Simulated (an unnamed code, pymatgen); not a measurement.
# Simulating diffraction from CaAl2Pb2

Wanted: positions, intensities and indices of the lines of CaAl2Pb2. The structure is made up (other elements in a known structure type) and was relaxed with DFT (PBE) in that symmetry; it need not be stable.

Library: pymatgen 2026.9.24; kinematic powder X-ray diffraction, neutral independent atoms without anomalous dispersion, Lorentz-polarisation factor of an unpolarised beam without monochromator.

## Run 1: X-rays of λ = 0.3542 Å

File run.py:

```python
from pymatgen.analysis.diffraction.xrd import XRDCalculator
from pymatgen.core import Lattice, Structure

s = Structure.from_spacegroup(
    "I4/mmm", Lattice.tetragonal(4.20764, 15.45751),
    ["Pb", "Ca", "Al"],
    [[0.5, 0.5, 0.1159],
     [0, 0, 0],
     [0, 0.5, 0.25]], tol=1e-3)
print(s.composition.formula, "|", len(s), "sites | density %.3f g/cm^3" % s.density)
calc = XRDCalculator(wavelength=0.3542, debye_waller_factors={"Pb": 0.76, "Ca": 1.25, "Al": 1.21})
pat = calc.get_pattern(s, two_theta_range=(0, 16))
from math import pi
print("  2theta        Q        d        I  hkl")
for tt, d, i, hkls in zip(pat.x, pat.d_hkls, pat.y, pat.hkls):
    if i >= 0.1:
        print(f"{tt:8.3f} {2 * pi / d:8.4f} {d:8.4f} {i:8.2f}  " + " ".join("(" + " ".join(map(str, h["hkl"])) + ")x%d" % h["multiplicity"] for h in hkls))
```

```console
$ python run.py
```

```text
Ca2 Al4 Pb4 | 10 sites | density 6.170 g/cm^3
  2theta        Q        d        I  hkl
   2.626   0.8130   7.7288     1.57  (0 0 2)x2
   5.000   1.5476   4.0599   100.00  (1 0 1)x8
   5.253   1.6259   3.8644    29.00  (0 0 4)x2
   6.230   1.9279   3.2590    67.89  (1 0 3)x8
   6.825   2.1118   2.9753    55.15  (1 1 0)x4
   7.314   2.2629   2.7766    11.94  (1 1 2)x8
   7.884   2.4389   2.5763     2.71  (0 0 6)x2
   8.153   2.5220   2.4913    71.33  (1 0 5)x8
   8.617   2.6652   2.3575    64.78  (1 1 4)x8
   9.658   2.9866   2.1038    35.38  (2 0 0)x4
  10.010   3.0952   2.0300     0.31  (2 0 2)x8
  10.393   3.2134   1.9553     3.03  (1 0 7)x8
  10.435   3.2261   1.9476     0.52  (1 1 6)x8
  10.518   3.2518   1.9322    11.61  (0 0 8)x2
  10.881   3.3637   1.8679    28.76  (2 1 1)x16
  11.000   3.4005   1.8477    18.73  (2 0 4)x8
  11.501   3.5548   1.7675    25.68  (2 1 3)x16
  12.479   3.8559   1.6295     3.04  (2 0 6)x8
  12.549   3.8774   1.6205    16.56  (1 1 8)x8
  12.651   3.9090   1.6074    40.40  (2 1 5)x16
  12.789   3.9514   1.5901    15.92  (1 0 9)x8
  13.158   4.0648   1.5458     1.24  (0 0 10)x2
  13.674   4.2236   1.4876    12.35  (2 2 0)x4
  13.927   4.3012   1.4608     0.11  (2 2 2)x8
  14.206   4.3870   1.4322     2.50  (2 1 7)x16
  14.298   4.4152   1.4231    17.86  (2 0 8)x8
  14.568   4.4982   1.3968     6.03  (3 0 1)x8
  14.658   4.5258   1.3883     8.01  (2 2 4)x8
  14.837   4.5807   1.3717     7.22  (1 1 10)x8
  15.039   4.6428   1.3533     5.44  (3 0 3)x8
  15.271   4.7141   1.3329     0.68  (1 0 11)x8
  15.298   4.7222   1.3306    10.99  (3 1 0)x8
  15.524   4.7916   1.3113     2.23  (3 1 2)x16
  15.803   4.8772   1.2883     1.45  (2 2 6)x8
  15.805   4.8778   1.2881     0.87  (0 0 12)x2
  15.940   4.9193   1.2772     9.46  (3 0 5)x8
```

It took 1.4 s on 4 threads of Arm Neoverse V2, with other jobs on the host, peak memory 0.17 GiB.

36 lines are printed; the strongest is 101 at 5.00° (d = 4.060 Å).

## Run 2

File sample.cif:

```cif
data_sample
_cell_length_a 4.20764
_cell_length_b 4.20764
_cell_length_c 15.45751
_cell_angle_alpha 90.0000
_cell_angle_beta 90.0000
_cell_angle_gamma 90.0000
_space_group_name_H-M_alt 'I4/mmm'
_space_group_IT_number 139
loop_
_space_group_symop_operation_xyz
  'x,y,z'
  '-x,-y,-z'
  '-y,x,z'
  'y,-x,-z'
  '-x,-y,z'
  'x,y,-z'
  'y,-x,z'
  '-y,x,-z'
  'x,-y,-z'
  '-x,y,z'
  '-y,-x,-z'
  'y,x,z'
  '-x,y,-z'
  'x,-y,z'
  'y,x,-z'
  '-y,-x,z'
  'x+1/2,y+1/2,z+1/2'
  '-x+1/2,-y+1/2,-z+1/2'
  '-y+1/2,x+1/2,z+1/2'
  'y+1/2,-x+1/2,-z+1/2'
  '-x+1/2,-y+1/2,z+1/2'
  'x+1/2,y+1/2,-z+1/2'
  'y+1/2,-x+1/2,z+1/2'
  '-y+1/2,x+1/2,-z+1/2'
  'x+1/2,-y+1/2,-z+1/2'
  '-x+1/2,y+1/2,z+1/2'
  '-y+1/2,-x+1/2,-z+1/2'
  'y+1/2,x+1/2,z+1/2'
  '-x+1/2,y+1/2,-z+1/2'
  'x+1/2,-y+1/2,z+1/2'
  'y+1/2,x+1/2,-z+1/2'
  '-y+1/2,-x+1/2,z+1/2'
loop_
_atom_site_label
_atom_site_type_symbol
_atom_site_fract_x
_atom_site_fract_y
_atom_site_fract_z
_atom_site_occupancy
  Pb1 Pb 0.500000 0.500000 0.11590 1
  Ca1 Ca 0.000000 0.000000 0.000000 1
  Al1 Al 0.000000 0.500000 0.250000 1
```

run.py:

```python
from pymatgen.analysis.diffraction.xrd import XRDCalculator
from pymatgen.core import Structure

s = Structure.from_file("sample.cif")
print(s.composition.formula, "|", len(s), "sites | density %.3f g/cm^3" % s.density)
calc = XRDCalculator(wavelength=8.048, debye_waller_factors={"Pb": 0.55, "Ca": 0.63, "Al": 0.82})
pat = calc.get_pattern(s, two_theta_range=(5, 90))
rows = sorted(zip(pat.y, pat.x, pat.d_hkls, pat.hkls), key=lambda r: -r[0])[:25]
print("the strongest lines\n     I   2theta       d  hkl")
for i, tt, d, hkls in rows:
    print("%6.1f %8.3f %7.4f  " % (i, tt, d) + " ".join("(" + " ".join(map(str, h["hkl"])) + ")x%d" % h["multiplicity"] for h in hkls))
```

```console
$ python run.py
```

```text
Ca2 Al4 Pb4 | 10 sites | density 6.170 g/cm^3
the strongest lines
     I   2theta       d  hkl
 100.0   62.752  7.7288  (0 0 2)x2
```

Run time: 1.2 s on 4 threads of Arm Neoverse V2, on a shared host, peak memory 0.17 GiB.

What went wrong?

The fault: photon energy in keV typed as the wavelength. 8.048 keV is λ = 12.398/8.048 = 1.5406 Å. At λ = 8.048 Å only planes with d > λ/2 = 4.02 Å can diffract. This output isn't the pattern of the compound under the conditions meant.

**Reading.** The cell of run 1 is tetragonal, I4/mmm. All indices obey h+k+l=2n, so the lattice is body-centred (I). The space group sets no further condition on zones or rows. Absences alone leave I4, I-4, I4/m, I422, I4mm, I-4m2, I-42m and I4/mmm; intensities must choose among them.

[Logs are printed without paths, hosts, clocks, repeated set-up lines and the standing remarks that a program may print on its own settings, such as how far it seeks lower states.]

[A formula made up here can match a known compound.]
